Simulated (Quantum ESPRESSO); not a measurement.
# Energy and gap at +3 % biaxial strain: honeycomb GeSe, 1 layer

How the rows were computed: Quantum ESPRESSO 7.5 driven by ASE, PBE, GBRV ultrasoft, ESM (bc1); atomic heights clamped; cell area 11.666 Å² at zero strain.

| strain (%) | energy (meV a cell) | gap on the mesh (eV) |
| --- | --- | --- |
| −3 | 36.05 | 2.257 |
| −1.5 | 8.51 | 2.326 |
| 0 | 0.00 | 2.296 |
| +1.5 | 8.37 | 2.254 |

**Question.** What are energy and gap at +3 %, and how stiff is the sheet?

By hand: About zero, E'' = (8.51 + 8.37 − 2 × 0.00)/1.5² = 7.50 meV per %² and E' = (8.37 − 8.51)/3 = −0.05 meV per %. With E = A K ε², where K = (C11 + C22)/2 + C12 (C11 + C12 for a hexagonal sheet), K = 7.50 × 10/(2 × 11.666) × 16.02 = 52 N/m. The parabola gives E(+3 %) = 0.00 + 3 × (−0.05) + 4.5 × 7.50 = 33.6 meV. Continuing the last slope, the gap is 2 × 2.254 − 2.296 = 2.212 eV.

**The withheld run.** E = 31.7 meV and the gap 2.094 eV. The parabola misses by +1.9 meV, too high, since bonds soften under tension. The gap's line misses by +0.118 eV: the gap is not linear in strain.

**Limits.** Clamped heights stiffen sheets with several planes. Semilocal gap, no spin-orbit coupling.

The run (Quantum ESPRESSO, whole script of 5 runs, PBE, GeSe, k-mesh 12×12×1, cutoff 40 Ry) took 2.5 min on 2 MPI ranks of Arm Neoverse V2, shared host.
